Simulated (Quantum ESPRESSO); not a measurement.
# NbN(001): a series in the number of layers, part 5 of 7

Aim: how the results for NbN(001) change with the number of layers.

Quantum ESPRESSO 7.5; plane-wave DFT, PBE, GBRV ultrasoft pseudopotentials.

So far. Step 5 (Ground state, 3 layers): The vacuum levels are read from the outermost 0.7 Å of the cell on either side. Step 5 (Ground state, 3 layers): Inside the slab this potential holds the local part of the pseudopotentials, which can be repulsive at the nuclei; only its value in the vacuum has a meaning of its own.

## (6) Relaxing the ions, 4 layers

System of this step: NbN(001), 4 layers. The cell holds 8 atoms: 4 Nb and 4 N. Cell: a = 3.123 Å, b = 3.123 Å, c = 22.648 Å, α = 90.0°, β = 90.0°, γ = 90.0°. It derives from NbN. Vacuum lies along c.

Contents of m1.relax.in:

```
&control
  prefix = 'm1.relax'
  outdir = './out'
  pseudo_dir = './pseudo'
  nstep = 40
  forc_conv_thr = 0.001
  calculation = 'relax'
/
&system
  ibrav = 0
  nat = 8
  ntyp = 2
  ecutwfc = 40
  ecutrho = 200
  occupations = 'smearing'
  smearing = 'mv'
  degauss = 0.02
/
&electrons
  conv_thr = 1e-08
  mixing_beta = 0.4
  electron_maxstep = 120
  mixing_mode = 'local-TF'
/
&ions
/
ATOMIC_SPECIES
  Nb  92.9064  nb_pbe_v1.uspp.F.UPF
  N   14.0070  n_pbe_v1.2.uspp.F.UPF
CELL_PARAMETERS angstrom
  3.12287028100000 0.00000000000000 0.00000000000000
  0.00000000000000 3.12287028100000 0.00000000000000
  0.00000000000000 0.00000000000000 22.64798804428959
ATOMIC_POSITIONS crystal
  Nb  0.000000000000 0.000000000000 0.353513035793
  N   0.500000000000 0.500000000000 0.353513035793
  Nb  0.500000000000 0.500000000000 0.451171011931
  N   0.000000000000 0.000000000000 0.451171011931
  Nb  0.000000000000 0.000000000000 0.548828988069
  N   0.500000000000 0.500000000000 0.548828988069
  Nb  0.500000000000 0.500000000000 0.646486964207
  N   0.000000000000 0.000000000000 0.646486964207
K_POINTS automatic
  12 12 1 0 0 0
```

Started as:

```
OMP_NUM_THREADS=1 mpirun -n 4 pw.x -nk 4 -in m1.relax.in > m1.relax.out
```

The program printed:

```text
[banner, memory and clock lines left out]
Program PWSCF v.7.5 starts
[...]
Message from routine setup:
[...]
number of electrons       =        72.00
     number of Kohn-Sham states=           43
     kinetic-energy cutoff     =      40.0000  Ry
     charge density cutoff     =     200.0000  Ry
[...]
number of k points=    28  Marzari-Vanderbilt smearing, width (Ry)=  0.0200
[...]
Dense  grid:    71185 G-vectors     FFT dimensions: (  30,  30, 200)
[...]
negative rho (up, down):  3.363E-03 0.000E+00
     Starting wfcs are   68 randomized atomic wfcs
[...]
negative rho (up, down):  1.127E-03 0.000E+00
[...]
estimated scf accuracy    <       5.17739868 Ry
[...]
negative rho (up, down):  2.613E-04 0.000E+00
[...]
estimated scf accuracy    <       1.52289985 Ry
[...]
negative rho (up, down):  1.748E-04 0.000E+00
[...]
estimated scf accuracy    <       0.15219083 Ry
[...]
negative rho (up, down):  1.148E-04 0.000E+00
[...]
estimated scf accuracy    <       0.11203866 Ry
[...]
negative rho (up, down):  5.543E-05 0.000E+00
[...]
estimated scf accuracy    <       0.07341404 Ry
[...]
negative rho (up, down):  5.461E-05 0.000E+00
[...]
estimated scf accuracy    <       0.16500438 Ry
[...]
negative rho (up, down):  5.482E-05 0.000E+00
[...]
estimated scf accuracy    <       0.03567613 Ry
[...]
negative rho (up, down):  2.317E-04 0.000E+00
[...]
estimated scf accuracy    <       0.04464408 Ry
[...]
negative rho (up, down):  1.104E-03 0.000E+00
[...]
estimated scf accuracy    <       0.01022159 Ry
[...]
negative rho (up, down):  3.976E-03 0.000E+00
[...]
estimated scf accuracy    <       0.02633040 Ry
[...]
negative rho (up, down):  3.408E-03 0.000E+00
[...]
estimated scf accuracy    <       0.00164739 Ry
[...]
negative rho (up, down):  2.232E-03 0.000E+00
[...]
estimated scf accuracy    <       0.00029042 Ry
[...]
negative rho (up, down):  3.145E-03 0.000E+00
[...]
estimated scf accuracy    <       0.00171156 Ry
[...]
negative rho (up, down):  3.250E-03 0.000E+00
[...]
estimated scf accuracy    <       0.00046503 Ry
[...]
negative rho (up, down):  3.264E-03 0.000E+00
[...]
estimated scf accuracy    <       0.00003193 Ry
[...]
negative rho (up, down):  3.285E-03 0.000E+00
[...]
estimated scf accuracy    <       0.00002372 Ry
[...]
negative rho (up, down):  3.277E-03 0.000E+00
[...]
estimated scf accuracy    <       0.00000326 Ry
[...]
negative rho (up, down):  3.289E-03 0.000E+00
[...]
estimated scf accuracy    <       0.00000061 Ry
[...]
negative rho (up, down):  3.281E-03 0.000E+00
[...]
estimated scf accuracy    <       0.00000042 Ry
[...]
negative rho (up, down):  3.285E-03 0.000E+00
[...]
estimated scf accuracy    <       0.00000001 Ry
[...]
negative rho (up, down):  3.283E-03 0.000E+00
[...]
the Fermi energy is     5.9182 ev
!    total energy              =    -552.73513927 Ry
     estimated scf accuracy    <          7.3E-09 Ry
     smearing contrib. (-TS)   =      -0.00147719 Ry
     internal energy E=F+TS    =    -552.73366208 Ry
[...]
one-electron contribution =   -5103.50658133 Ry
     hartree contribution      =    2563.01257459 Ry
     xc contribution           =     -95.22665314 Ry
     ewald contribution        =    2082.98699780 Ry
     convergence has been achieved in  21 iterations
     negative rho (up, down):  3.283E-03 0.000E+00
[...]
Total force =     0.165097     Total SCF correction =     0.000329
[...]
negative rho (up, down):  3.019E-03 0.000E+00
[...]
negative rho (up, down):  2.790E-03 0.000E+00
[...]
estimated scf accuracy    <       0.00183091 Ry
[...]
negative rho (up, down):  2.307E-03 0.000E+00
[...]
estimated scf accuracy    <       0.00091888 Ry
[...]
negative rho (up, down):  2.120E-03 0.000E+00
[...]
estimated scf accuracy    <       0.00011628 Ry
[...]
negative rho (up, down):  2.089E-03 0.000E+00
[...]
estimated scf accuracy    <       0.00004357 Ry
[...]
negative rho (up, down):  2.159E-03 0.000E+00
[...]
estimated scf accuracy    <       0.00003172 Ry
[...]
negative rho (up, down):  2.211E-03 0.000E+00
[...]
estimated scf accuracy    <       0.00001477 Ry
[...]
negative rho (up, down):  2.534E-03 0.000E+00
[...]
estimated scf accuracy    <       0.00000876 Ry
[...]
negative rho (up, down):  2.789E-03 0.000E+00
[...]
estimated scf accuracy    <       0.00000221 Ry
[...]
negative rho (up, down):  2.960E-03 0.000E+00
[...]
estimated scf accuracy    <       0.00000144 Ry
[...]
negative rho (up, down):  3.043E-03 0.000E+00
[...]
estimated scf accuracy    <       0.00000013 Ry
[...]
negative rho (up, down):  3.045E-03 0.000E+00
[...]
estimated scf accuracy    <       0.00000002 Ry
[...]
negative rho (up, down):  3.052E-03 0.000E+00
[...]
the Fermi energy is     5.9580 ev
!    total energy              =    -552.75892917 Ry
     estimated scf accuracy    <          4.1E-09 Ry
     smearing contrib. (-TS)   =      -0.00156243 Ry
     internal energy E=F+TS    =    -552.75736675 Ry
[...]
one-electron contribution =   -5138.00187439 Ry
     hartree contribution      =    2580.44986501 Ry
     xc contribution           =     -95.28204866 Ry
     ewald contribution        =    2100.07669129 Ry
     convergence has been achieved in  12 iterations
     negative rho (up, down):  3.052E-03 0.000E+00
[...]
Total force =     0.122299     Total SCF correction =     0.000189
[...]
negative rho (up, down):  3.132E-03 0.000E+00
[...]
negative rho (up, down):  2.948E-03 0.000E+00
[...]
estimated scf accuracy    <       0.00196215 Ry
[...]
negative rho (up, down):  2.588E-03 0.000E+00
[...]
estimated scf accuracy    <       0.00085382 Ry
[...]
negative rho (up, down):  2.398E-03 0.000E+00
[...]
estimated scf accuracy    <       0.00010765 Ry
[...]
negative rho (up, down):  2.396E-03 0.000E+00
[...]
estimated scf accuracy    <       0.00004994 Ry
[...]
negative rho (up, down):  2.455E-03 0.000E+00
[...]
estimated scf accuracy    <       0.00004181 Ry
[...]
negative rho (up, down):  2.446E-03 0.000E+00
[...]
estimated scf accuracy    <       0.00004773 Ry
[...]
negative rho (up, down):  2.585E-03 0.000E+00
[...]
estimated scf accuracy    <       0.00000936 Ry
[...]
negative rho (up, down):  2.856E-03 0.000E+00
[...]
estimated scf accuracy    <       0.00000392 Ry
[...]
negative rho (up, down):  3.129E-03 0.000E+00
[...]
estimated scf accuracy    <       0.00000149 Ry
[...]
negative rho (up, down):  3.247E-03 0.000E+00
[...]
estimated scf accuracy    <       0.00000048 Ry
[...]
negative rho (up, down):  3.288E-03 0.000E+00
[...]
estimated scf accuracy    <       0.00000016 Ry
[...]
negative rho (up, down):  3.295E-03 0.000E+00
[...]
estimated scf accuracy    <       0.00000002 Ry
[...]
negative rho (up, down):  3.296E-03 0.000E+00
[...]
estimated scf accuracy    <       0.00000001 Ry
[...]
negative rho (up, down):  3.297E-03 0.000E+00
[...]
the Fermi energy is     5.9675 ev
!    total energy              =    -552.77586729 Ry
     estimated scf accuracy    <          8.2E-10 Ry
     smearing contrib. (-TS)   =      -0.00119312 Ry
     internal energy E=F+TS    =    -552.77467417 Ry
[...]
one-electron contribution =   -5175.21084433 Ry
     hartree contribution      =    2599.21255864 Ry
     xc contribution           =     -95.34507174 Ry
     ewald contribution        =    2118.56868326 Ry
     convergence has been achieved in  14 iterations
     negative rho (up, down):  3.297E-03 0.000E+00
[...]
Total force =     0.070704     Total SCF correction =     0.000122
[...]
negative rho (up, down):  3.482E-03 0.000E+00
[...]
negative rho (up, down):  3.414E-03 0.000E+00
[...]
estimated scf accuracy    <       0.00299240 Ry
[...]
negative rho (up, down):  3.302E-03 0.000E+00
[...]
estimated scf accuracy    <       0.00122328 Ry
[...]
negative rho (up, down):  3.274E-03 0.000E+00
[...]
estimated scf accuracy    <       0.00014938 Ry
[...]
negative rho (up, down):  3.290E-03 0.000E+00
[...]
estimated scf accuracy    <       0.00003410 Ry
[...]
negative rho (up, down):  3.313E-03 0.000E+00
[...]
estimated scf accuracy    <       0.00000664 Ry
[...]
negative rho (up, down):  3.350E-03 0.000E+00
[...]
estimated scf accuracy    <       0.00000588 Ry
[...]
negative rho (up, down):  3.438E-03 0.000E+00
[...]
estimated scf accuracy    <       0.00001422 Ry
[...]
negative rho (up, down):  3.674E-03 0.000E+00
[...]
estimated scf accuracy    <       0.00000581 Ry
[...]
negative rho (up, down):  3.727E-03 0.000E+00
[...]
estimated scf accuracy    <       0.00000182 Ry
[...]
negative rho (up, down):  3.815E-03 0.000E+00
[...]
estimated scf accuracy    <       0.00000153 Ry
[...]
negative rho (up, down):  3.820E-03 0.000E+00
[...]
estimated scf accuracy    <       0.00000032 Ry
[...]
negative rho (up, down):  3.842E-03 0.000E+00
[...]
estimated scf accuracy    <       0.00000009 Ry
[...]
negative rho (up, down):  3.844E-03 0.000E+00
[...]
estimated scf accuracy    <       0.00000003 Ry
[...]
negative rho (up, down):  3.852E-03 0.000E+00
[...]
estimated scf accuracy    <       0.00000002 Ry
[...]
negative rho (up, down):  3.852E-03 0.000E+00
[...]
estimated scf accuracy    <          5.2E-09 Ry
[...]
negative rho (up, down):  3.852E-03 0.000E+00
[...]
the Fermi energy is     5.8999 ev
!    total energy              =    -552.78351363 Ry
     estimated scf accuracy    <          5.3E-10 Ry
     smearing contrib. (-TS)   =      -0.00050883 Ry
     internal energy E=F+TS    =    -552.78300480 Ry
[...]
one-electron contribution =   -5211.80132657 Ry
     hartree contribution      =    2617.53597808 Ry
     xc contribution           =     -95.40294501 Ry
     ewald contribution        =    2136.88528869 Ry
     convergence has been achieved in  16 iterations
     negative rho (up, down):  3.852E-03 0.000E+00
[...]
Total force =     0.070271     Total SCF correction =     0.000049
[...]
negative rho (up, down):  3.863E-03 0.000E+00
[...]
negative rho (up, down):  3.858E-03 0.000E+00
[...]
estimated scf accuracy    <       0.00039856 Ry
[...]
negative rho (up, down):  3.857E-03 0.000E+00
[...]
estimated scf accuracy    <       0.00019503 Ry
[...]
negative rho (up, down):  3.858E-03 0.000E+00
[...]
estimated scf accuracy    <       0.00000362 Ry
[...]
negative rho (up, down):  3.853E-03 0.000E+00
[...]
estimated scf accuracy    <       0.00000173 Ry
[...]
negative rho (up, down):  3.854E-03 0.000E+00
[...]
estimated scf accuracy    <       0.00000065 Ry
[...]
negative rho (up, down):  3.857E-03 0.000E+00
[...]
estimated scf accuracy    <       0.00000016 Ry
[...]
negative rho (up, down):  3.857E-03 0.000E+00
[...]
estimated scf accuracy    <       0.00000036 Ry
[...]
negative rho (up, down):  3.858E-03 0.000E+00
[...]
estimated scf accuracy    <       0.00000014 Ry
[...]
negative rho (up, down):  3.864E-03 0.000E+00
[...]
estimated scf accuracy    <       0.00000002 Ry
[...]
negative rho (up, down):  3.877E-03 0.000E+00
[...]
estimated scf accuracy    <       0.00000002 Ry
[...]
negative rho (up, down):  3.895E-03 0.000E+00
[...]
the Fermi energy is     5.8947 ev
!    total energy              =    -552.79204930 Ry
     estimated scf accuracy    <          1.8E-11 Ry
     smearing contrib. (-TS)   =       0.00025075 Ry
     internal energy E=F+TS    =    -552.79230004 Ry
[...]
one-electron contribution =   -5147.07161992 Ry
     hartree contribution      =    2585.30686388 Ry
     xc contribution           =     -95.30790372 Ry
     ewald contribution        =    2104.28035971 Ry
     convergence has been achieved in  17 iterations
     negative rho (up, down):  4.204E-03 0.000E+00
[...]
Total force =     0.007112     Total SCF correction =     0.000022
[...]
negative rho (up, down):  4.203E-03 0.000E+00
[...]
negative rho (up, down):  4.196E-03 0.000E+00
[...]
estimated scf accuracy    <       0.00028691 Ry
[...]
negative rho (up, down):  4.180E-03 0.000E+00
[...]
estimated scf accuracy    <       0.00011007 Ry
[...]
negative rho (up, down):  4.178E-03 0.000E+00
[...]
estimated scf accuracy    <       0.00002347 Ry
[...]
negative rho (up, down):  4.162E-03 0.000E+00
[...]
estimated scf accuracy    <       0.00000405 Ry
[...]
negative rho (up, down):  4.165E-03 0.000E+00
[...]
estimated scf accuracy    <       0.00001962 Ry
[...]
negative rho (up, down):  4.169E-03 0.000E+00
[...]
estimated scf accuracy    <       0.00000158 Ry
[...]
negative rho (up, down):  4.170E-03 0.000E+00
[...]
estimated scf accuracy    <       0.00000016 Ry
[...]
negative rho (up, down):  4.176E-03 0.000E+00
[...]
estimated scf accuracy    <       0.00000014 Ry
[...]
negative rho (up, down):  4.181E-03 0.000E+00
[...]
estimated scf accuracy    <       0.00000004 Ry
[...]
negative rho (up, down):  4.196E-03 0.000E+00
[...]
estimated scf accuracy    <       0.00000003 Ry
[...]
negative rho (up, down):  4.207E-03 0.000E+00
[...]
estimated scf accuracy    <       0.00000020 Ry
[...]
negative rho (up, down):  4.214E-03 0.000E+00
[...]
estimated scf accuracy    <       0.00000003 Ry
[...]
negative rho (up, down):  4.216E-03 0.000E+00
[...]
estimated scf accuracy    <          2.5E-09 Ry
[...]
negative rho (up, down):  4.217E-03 0.000E+00
[...]
estimated scf accuracy    <          4.3E-09 Ry
[...]
negative rho (up, down):  4.217E-03 0.000E+00
[...]
estimated scf accuracy    <          3.9E-10 Ry
[...]
negative rho (up, down):  4.217E-03 0.000E+00
[...]
estimated scf accuracy    <          2.6E-10 Ry
[...]
negative rho (up, down):  4.218E-03 0.000E+00
[...]
```

Elapsed: 15 min, on 4 MPI ranks of Arm Neoverse V1, shared host; peak memory 0.69 GiB.

The steps of the relaxation:

| step | energy less that of the first step (eV) | largest force (eV/Å) |
| --- | --- | --- |
| 1 | 0.0000 | 2.3723 |
| 2 | -0.3237 | 1.7667 |
| 3 | -0.5541 | 0.8510 |
| 4 | -0.6582 | 1.0741 |
| 5 | -0.7032 | 0.7723 |
| 6 | -0.7383 | 0.4963 |
| 7 | -0.7666 | 0.1723 |
| 8 | -0.7705 | 0.1419 |
| 9 | -0.7724 | 0.1315 |
| 10 | -0.7743 | 0.1173 |
| 11 | -0.7757 | 0.0571 |
| 12 | -0.7760 | 0.0445 |
| 13 | -0.7763 | 0.0273 |
| 14 | -0.7764 | 0.0122 |

The atoms that moved most (Å):

| atom | dx | dy | dz | length |
| --- | --- | --- | --- | --- |
| N8 | 0.000 | 0.000 | 0.193 | 0.193 |
| N2 | 0.000 | 0.000 | -0.193 | 0.193 |
| Nb7 | 0.000 | 0.000 | -0.136 | 0.136 |
| Nb1 | 0.000 | 0.000 | 0.136 | 0.136 |
| Nb3 | 0.000 | 0.000 | -0.123 | 0.123 |
| Nb5 | 0.000 | 0.000 | 0.123 | 0.123 |
| N4 | 0.000 | 0.000 | 0.045 | 0.045 |
| N6 | 0.000 | 0.000 | -0.045 | 0.045 |

The relaxation lowers the energy by 97 meV an atom.

Read from the output:

| Property | Result |
| --- | --- |
| free energy | -7521.1211 eV |
| Fermi energy | 5.889 eV |

## (7) SCF with pw.x, 4 layers

Contents of m1.esm.in:

```
&control
  prefix = 'm1.esm'
  outdir = './out'
  pseudo_dir = './pseudo'
  calculation = 'scf'
  tprnfor = .true.
/
&system
  ibrav = 0
  nat = 8
  ntyp = 2
  ecutwfc = 40
  ecutrho = 200
  occupations = 'smearing'
  smearing = 'mv'
  degauss = 0.02
  assume_isolated = 'esm'
  esm_bc = 'bc1'
/
&electrons
  conv_thr = 1e-08
  mixing_beta = 0.25
  electron_maxstep = 160
  mixing_mode = 'local-TF'
  mixing_ndim = 12
/
ATOMIC_SPECIES
  Nb  92.9064  nb_pbe_v1.uspp.F.UPF
  N   14.0070  n_pbe_v1.2.uspp.F.UPF
CELL_PARAMETERS angstrom
  3.12287028100000 0.00000000000000 0.00000000000000
  0.00000000000000 3.12287028100000 0.00000000000000
  0.00000000000000 0.00000000000000 22.64798804428959
ATOMIC_POSITIONS crystal
  Nb  0.000000000000 0.000000000000 -0.140502993700
  N   0.500000000000 0.500000000000 -0.154988416800
  Nb  0.500000000000 0.500000000000 -0.054259129100
  N   0.000000000000 0.000000000000 -0.046861794000
  Nb  0.000000000000 0.000000000000 0.054259129100
  N   0.500000000000 0.500000000000 0.046861794000
  Nb  0.500000000000 0.500000000000 0.140502993700
  N   0.000000000000 0.000000000000 0.154988416800
K_POINTS automatic
  12 12 1 0 0 0
```

Started as:

```
OMP_NUM_THREADS=1 mpirun -n 4 pw.x -nk 4 -in m1.esm.in > m1.esm.out
```

The program printed:

```text
[banner, memory and clock lines left out]
Program PWSCF v.7.5 starts
[...]
Message from routine setup:
[...]
number of electrons       =        72.00
     number of Kohn-Sham states=           43
     kinetic-energy cutoff     =      40.0000  Ry
     charge density cutoff     =     200.0000  Ry
[...]
number of k points=    28  Marzari-Vanderbilt smearing, width (Ry)=  0.0200
[...]
Dense  grid:    71185 G-vectors     FFT dimensions: (  30,  30, 200)
[...]
negative rho (up, down):  3.523E-03 0.000E+00
     Starting wfcs are   68 randomized atomic wfcs
[...]
negative rho (up, down):  2.119E-03 0.000E+00
[...]
estimated scf accuracy    <       4.04642610 Ry
[...]
negative rho (up, down):  2.897E-04 0.000E+00
[...]
estimated scf accuracy    <       2.57689757 Ry
[...]
negative rho (up, down):  5.590E-04 0.000E+00
[...]
estimated scf accuracy    <       1.62720187 Ry
[...]
negative rho (up, down):  5.741E-04 0.000E+00
[...]
estimated scf accuracy    <       0.22378668 Ry
[...]
negative rho (up, down):  5.469E-04 0.000E+00
[...]
estimated scf accuracy    <       0.23122792 Ry
[...]
negative rho (up, down):  1.815E-04 0.000E+00
[...]
estimated scf accuracy    <       0.22568317 Ry
[...]
negative rho (up, down):  9.857E-05 0.000E+00
[...]
estimated scf accuracy    <       1.98065645 Ry
[...]
negative rho (up, down):  7.100E-05 0.000E+00
[...]
estimated scf accuracy    <       0.44759417 Ry
[...]
negative rho (up, down):  5.806E-05 0.000E+00
[...]
estimated scf accuracy    <       0.06871199 Ry
[...]
negative rho (up, down):  5.421E-05 0.000E+00
[...]
estimated scf accuracy    <       0.10705399 Ry
[...]
negative rho (up, down):  3.597E-04 0.000E+00
[...]
estimated scf accuracy    <       0.10731455 Ry
[...]
negative rho (up, down):  5.980E-04 0.000E+00
[...]
estimated scf accuracy    <       1.20005677 Ry
[...]
negative rho (up, down):  4.206E-03 0.000E+00
[...]
estimated scf accuracy    <       0.00000058 Ry
[...]
negative rho (up, down):  4.193E-03 0.000E+00
[...]
estimated scf accuracy    <       0.00000064 Ry
[...]
negative rho (up, down):  4.186E-03 0.000E+00
[...]
estimated scf accuracy    <       0.00000185 Ry
[...]
negative rho (up, down):  4.190E-03 0.000E+00
[...]
estimated scf accuracy    <       0.00000131 Ry
[...]
negative rho (up, down):  4.193E-03 0.000E+00
[...]
estimated scf accuracy    <       0.00000024 Ry
[...]
negative rho (up, down):  4.196E-03 0.000E+00
[...]
estimated scf accuracy    <       0.00000009 Ry
[...]
negative rho (up, down):  4.196E-03 0.000E+00
[...]
estimated scf accuracy    <       0.00000002 Ry
[...]
negative rho (up, down):  4.193E-03 0.000E+00
[...]
estimated scf accuracy    <       0.00000009 Ry
[...]
negative rho (up, down):  4.191E-03 0.000E+00
[...]
estimated scf accuracy    <       0.00000004 Ry
[...]
negative rho (up, down):  4.191E-03 0.000E+00
[...]
the Fermi energy is    -3.2228 ev
!    total energy              =    -552.79220300 Ry
     estimated scf accuracy    <          2.0E-09 Ry
     smearing contrib. (-TS)   =       0.00024960 Ry
     internal energy E=F+TS    =    -552.79245259 Ry
[...]
one-electron contribution =   10159.31725526 Ry
     hartree contribution      =   -5092.00691777 Ry
     xc contribution           =     -95.29335685 Ry
     ewald contribution        =   -5524.80943324 Ry
     convergence has been achieved in  62 iterations
     negative rho (up, down):  4.191E-03 0.000E+00
[...]
Total force =     0.001042     Total SCF correction =     0.000141
[...]
```

Wall time 5.4 min (4 MPI ranks); peak memory 0.71 GiB.

Read from the output:

| Item | Value |
| --- | --- |
| Fermi energy | -3.223 eV |
| vacuum line at the lower end of the cell, over the Fermi level | 3.223 eV |
| vacuum line at the upper end of the cell, over the Fermi level | 3.223 eV |

Inside the slab this potential holds the local part of the pseudopotentials, which can be repulsive at the nuclei; only its value in the vacuum has a meaning of its own.

(Part 5 of 7 ends here.)

[Logs are printed without paths, hosts, clocks, repeated set-up lines and the standing remarks that a program may print on its own settings, such as how far it seeks lower states.]

[Hosts, paths, dates, database ids (printed as entryN), source tags and the programs' standing remarks are cut or masked in the printed files.]

[Maps of the electrostatic potential energy from the unnamed code leave out the sawtooth potential of an applied field or a dipole correction, so their vacuum need not be flat; planar profiles and work functions include it.]
